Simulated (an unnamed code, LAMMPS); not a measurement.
# Amorphous polyacrylonitrile (as short chains C14N4H18) at 480 K (108 atoms) in motion, part 4 of 4

How do the atoms of amorphous polyacrylonitrile (as short chains C14N4H18) at 480 K (108 atoms) move, and what local order do they keep?

unnamed code; Kohn-Sham DFT, PBE+D3(BJ), PAW (set soft_2), plane waves.

The cell: 42 C, 12 N and 54 H. The network of contacts between molecules at the start is that of the classical potential that made the cell. The density was typed from a rule of thumb and may lie off the real one at this temperature. Only the Γ point is sampled, in a cell whose shortest periodic width is 11 Å.

So far. Step 4 (Dynamics at 480 K): Over the second half of 200 fs the temperature averages 483 K with swings of 20 K r.m.s. The conserved energy stays within 0.17 meV/atom, peak to peak. From first frame to last H has the largest mean square displacement, 0.79 Å² at the end; the farthest move is 2.03 Å. The run spans 0.20 ps, too short for its means to be equilibrium values.

### 7. Another try, on a changed input

The input is spoilt on purpose; the run shows how that looks.

input.yaml reads:

```yaml
crystal:
  lattice:
    - [10.69066, 0.0, 0.0]
    - [0.0, 10.69066, 0.0]
    - [0.0, 0.0, 10.69066]
  atoms:
    [... the 108 atom lines of step 6 ...]
kpoints:
  mp_grid: { grid: [1, 1, 1] }
hamiltonian:
  xc: pbe
  dispersion: d3bj
scf:
  occupations: { method: gaussian, width: 0.05 }
  mixing: { algorithm: anderson, beta: 1.0, ndim: 1, preconditioner: none }
  max_iter: 100
output:
  forces: true
```

Run with:

```
dft run input.yaml --threads 4 --pin off --max-ram 8192MiB --backend cpu --events-out ev --progress --plain --runs-dir out
```

Numbers of over 12 decimals in the logs are rounded to 6 here.

Output:

```text
Engine: dft, aarch64-unknown-linux-gnu
Pseudopotentials: kind: paw
Pseudopotential: C, paw, valence charge 4, recommended cutoff 420 eV (normal), C.paw
Pseudopotential: N, paw, valence charge 5, recommended cutoff 420 eV (normal), N.paw
Pseudopotential: H, paw, valence charge 1, recommended cutoff 420 eV (normal), H.paw
[... 5 lines on functional and potentials left out ...]
Crystal: 108 atoms, lattice volume = 1221.838 Å³
Basis set: ecut = 420 eV, 23847 PW (Γ), exchange–correlation on 144×144×144 points (8 copies of the dense FFT grid, shifted against one another)
Bands: 249, of which v1, the nominal top of the filled ones, is band 141 counted from 1 (140 counted from 0)
Symmetry: 1 space group operations
Space group: P1 (ITA 1), of the structure as read, at distance tolerance 1.1e-4 Å
k-points: 1
[... 7 lines on functional and potentials left out ...]
Initial density: superposition of atomic densities (neutral atoms: chi_scale 0, normalization atom), corrected by the library's trained network
Initial wavefunctions: pseudopotential atomic-orbital guess
Functional: x = pbe(κ = 0.804, μ = 0.219515), c = pbe(β = 0.066725)
SCF iter   1: F=—  HF=-16004.393573 eV  |F-HF|=—  |Δ(HF+E_count)|=         —  Δρ=5.07e-3  dr2=5.18e-1  ethr=1.77e-3  ⟨swp⟩=6.0  Hψ=1151  notcnv=0  defer=35
SCF iter   2: F=—  HF=-16005.148150 eV  |F-HF|=—  |Δ(HF+E_count)|=   7.55e-1  Δρ=1.42e-2  dr2=3.90e0  ethr=1.84e-4  ⟨swp⟩=3.0  Hψ=437  notcnv=0  defer=103
SCF iter   3: F=—  HF=-16013.719704 eV  |F-HF|=—  |Δ(HF+E_count)|=    8.57e0  Δρ=5.11e-2  dr2=4.59e1  ethr=1.84e-4  ⟨swp⟩=5.0  Hψ=580  notcnv=0  defer=104
SCF iter   4: F=—  HF=-16115.111582 eV  |F-HF|=—  |Δ(HF+E_count)|=    1.01e2  Δρ=1.62e-1  dr2=4.97e2  ethr=1.84e-4  ⟨swp⟩=8.0  Hψ=729  notcnv=0  defer=103
SCF iter   5: F=—  HF=-16931.973431 eV  |F-HF|=—  |Δ(HF+E_count)|=    8.17e2  Δρ=3.99e-1  dr2=4.35e3  ethr=1.84e-4  ⟨swp⟩=11.0  Hψ=1153  notcnv=0  defer=108
SCF iter   6: F=—  HF=-29216.154692 eV  |F-HF|=—  |Δ(HF+E_count)|=    1.23e4  Δρ=1.00e0  dr2=6.98e4  ethr=1.84e-4  ⟨swp⟩=39.0  Hψ=6727  notcnv=0  defer=106
SCF iter   7: F=—  HF=-122042.251386 eV  |F-HF|=—  |Δ(HF+E_count)|=    9.28e4  Δρ=1.43e0  dr2=2.18e5  ethr=1.84e-4  ⟨swp⟩=46.0  Hψ=10190  notcnv=27  defer=108
SCF iter   8: F=—  HF=-182650.456258 eV  |F-HF|=—  |Δ(HF+E_count)|=    6.06e4  Δρ=1.50e0  dr2=2.31e5  ethr=1.84e-4  ⟨swp⟩=46.0  Hψ=10491  notcnv=120  defer=107
SCF iter   9: F=—  HF=-135091.883504 eV  |F-HF|=—  |Δ(HF+E_count)|=    4.76e4  Δρ=1.51e0  dr2=2.40e5  ethr=1.84e-4  ⟨swp⟩=46.0  Hψ=9357  notcnv=16  defer=107
WARN: SCF iteration 9: the Harris–Foulkes energy stands at -1.3509e5 eV, against -16004.3936 eV at iteration 1 (that of least residual so far), and has stood under the runaway watch's bar for 3 iterations running; the SCF is not ended for it (`scf.max_iter` in the input reference has the rule and what to try)
SCF iter  10: F=—  HF=-192121.271534 eV  |F-HF|=—  |Δ(HF+E_count)|=    5.70e4  Δρ=1.51e0  dr2=2.40e5  ethr=1.84e-4  ⟨swp⟩=46.0  Hψ=10689  notcnv=106  defer=107
SCF iter  11: F=—  HF=-135012.151176 eV  |F-HF|=—  |Δ(HF+E_count)|=    5.71e4  Δρ=1.50e0  dr2=2.39e5  ethr=1.84e-4  ⟨swp⟩=46.0  Hψ=9747  notcnv=42  defer=22
automatic band count: iteration 11 solves 163 bands in place of 249: the levels show a gap, and the empty bands left out lie too high to hold charge; the band table lists the bands solved (type scf.n_extra_bands for more)
SCF iter  12: F=—  HF=-190987.365530 eV  |F-HF|=—  |Δ(HF+E_count)|=    5.60e4  Δρ=1.51e0  dr2=2.37e5  ethr=1.84e-4  ⟨swp⟩=46.0  Hψ=10638  notcnv=130  defer=22
```

The job ended after 60 s (4 threads of Arm Neoverse V2, shared host; peak memory 1 GiB).

Residual by cycle:

cycle, log10 residual and a bar from the least value:
```
        1       -0.3 
        2        0.6 #####
        3        1.7 ##########
        4        2.7 ################
        5        3.6 #####################
        6        4.8 ###########################
        7        5.3 ##############################
        8        5.4 ##############################
        9        5.4 ##############################
       10        5.4 ##############################
       11        5.4 ##############################
       12        5.4 ##############################
```

The run was cut off at its time limit.

After 12 cycles the residual stands at 2.4e5.

The change made on purpose: scf.mixing.algorithm = "anderson", scf.mixing.beta = 1.0, scf.mixing.ndim = 1 and scf.mixing.preconditioner = "none".

### 8. Another setting: basis.ecutwfc = "550 eV" and scf.convergence.dr2_threshold = 0.0001

Changed here: basis.ecutwfc = "550 eV" and scf.convergence.dr2_threshold = 0.0001.

input.yaml, the sections that differ from step 7:

```yaml
scf:
  occupations: { method: gaussian, width: 0.05 }
  convergence: { dr2_threshold: 0.0001 }
output:
  forces: true
  stress: true
  populations: intrinsic
  dos:
    method: { smearing: { sigma: 0.08 } }
    de: 0.1
    projected: { site_lists: { C: [C], H: [H], "N": ["N"] } }
  eigenvalues: true
basis:
  ecutwfc: "550 eV"
# crystal, kpoints, hamiltonian: as in step 7
```

Output:

```text
Warning: scf.convergence.dr2_threshold = 1e-4 eV is looser than this run's default, which is 1e-7 eV or tighter. The error in the forces grows as the threshold's square root, so leave the key out unless less accurate forces are enough
Warning: output.stress: scf.convergence.dr2_threshold = 1e-4 eV is looser than the 1.08e-8 eV advised for a printed stress (1e-10 eV for each atom of the cell: 108). What an SCF threshold leaves in a stress goes as its square root, and in the free energy as the threshold itself, and one threshold admits the most on a small cell: [...]
[...]
Crystal: 108 atoms, lattice volume = 1221.838 Å³
Basis set: ecut = 550 eV, 35729 PW (Γ), exchange–correlation on 180×180×180 points (8 copies of the dense FFT grid, shifted against one another)
Bands: 249, of which v1, the nominal top of the filled ones, is band 141 counted from 1 (140 counted from 0)
Symmetry: 1 space group operations
[...]
k-points: 1
[...]
SCF iter   1: F=—  HF=-16004.704621 eV  |F-HF|=—  |Δ(HF+E_count)|=         —  Δρ=5.18e-3  dr2=5.20e-1  ethr=1.77e-3  ⟨swp⟩=6.0  Hψ=1151  notcnv=0  defer=35
[...]
SCF iter   7: F=-16004.656254 eV  HF=-16004.656257 eV  |F-HF|=3.19e-6  |Δ(HF+E_count)|=   9.49e-6  Δρ=3.58e-5  dr2=1.97e-5  ethr=3.55e-8  ⟨swp⟩=13.0  Hψ=1620  notcnv=0
SCF 1 converged in 7 iterations: F = -16004.656254 eV  dr2 = 1.97e-5
[...]
SCF converged after 7 iterations
Free energy (F): -16004.656254 eV
[...]
Internal energy: -16004.656254 eV  (E = F + TS)
E sigma→0 (E₀):  -16004.656254 eV
Fermi energy:    0.622670 eV
[...]
--- Forces (eV/Å), atoms counted from 1 ---
  atom   1  C     -0.79201066     0.90487841     0.05486035
  atom   2  C     -3.07043756    -0.11827451    -0.09616775
  atom   3  C      1.25643248    -2.09224710     0.43669255
  atom   4  C      1.79983011     0.43395969    -0.78069112
  atom   5  N     -1.80302590     0.10979348     0.02308396
  atom   6  C      0.17099195     0.46327720    -2.67781791
  atom   7  C      0.76449318     0.68084900     3.27088104
  atom   8  C     -0.41945924    -0.74778672     0.28034015
  atom   9  N     -0.16728067     0.56368650    -0.15720835
  atom  10  C     -0.64728897     1.72422731    -2.21725703
  atom  11  C     -1.02186553     0.28792947    -0.11202090
  atom  12  C      1.54304097    -0.97250360     2.38346920
  atom  13  N     -0.79250771     0.46638403    -1.86399209
  atom  14  C      1.09694822    -0.76848404    -0.09534656
[...]
atom 107  H      0.76536992    -0.05053002     0.05615665
  atom 108  H     -0.51323418    -0.76108378    -0.44807862
  max |Σ_I F_I| component: 5.61e-4 eV/Å
--- Stress (GPa, compression-positive) ---
        1.222399      -0.923599       0.832490
       -0.923594      -1.251877       0.083821
        0.832487       0.083822      -1.740958
  P = ⅓ Tr σ = -0.5901 GPa (-5.901 kbar)
--- Band table (eV) ---
[...]
--- intrinsic populations: 108 sites ---
  site symbol       q [e]
     0      C      4.5282
     1      C      4.3144
     2      C      4.1976
[...]
107      H      0.7956
  spilling = 0.000000 (of n_electrons = 282.000000)
```

Wall time 13 s (4 threads); peak memory 1.7 GiB; 50 s of CPU time.

The program notes that the SCF threshold is loose for forces and the SCF threshold is loose for the stress.

Forces differ from those of the single point at the last frame by 4.7 meV/Å r.m.s., 0.37 % of their size; the energy by -2.9 meV/atom.

### 9. What came out

```json
{
  "mean temperature, second half": "482.7 K",
  "temperature swing, second half": "20.34 K",
  "slope of the conserved energy against time, by least squares": "0.0161 meV/atom/ps",
  "free energy per atom": "-148.1884 eV/atom",
  "pressure": "-0.5714 GPa",
  "r.m.s. force component": "1.247 eV/Å",
  "gap (highest filled to lowest empty level)": "5.656 eV",
  "wall time of the 5 DFT runs": "23 min"
}
```

Over the second half of 200 fs the temperature averages 483 K with swings of 20 K r.m.s. The conserved energy stays within 0.17 meV/atom, peak to peak. The run spans 0.20 ps, too short for its means to be equilibrium values. With the cutoffs above, 71 % of C atoms have 4, all H atoms have 1 and all N atoms have 1 bonded neighbour. Between filled and empty levels lie 5.66 eV (at Γ alone); a semilocal functional tends to put such gaps too low. In a disordered cell it changes from sample to sample, and tail or defect levels can set it.

What to keep in mind: The network of contacts between molecules at the start is that of the classical potential that made the cell; DFT moved the atoms only locally, and no bond changed. The pressure of a single frame lacks the kinetic term, about 0.59 GPa here.

[Logs are printed without paths, hosts, clocks, repeated set-up lines and the standing remarks that a program may print on its own settings, such as how far it seeks lower states.]

[Hosts, paths, dates, database ids (printed as entryN), source tags and the programs' standing remarks are cut or masked in the printed files.]
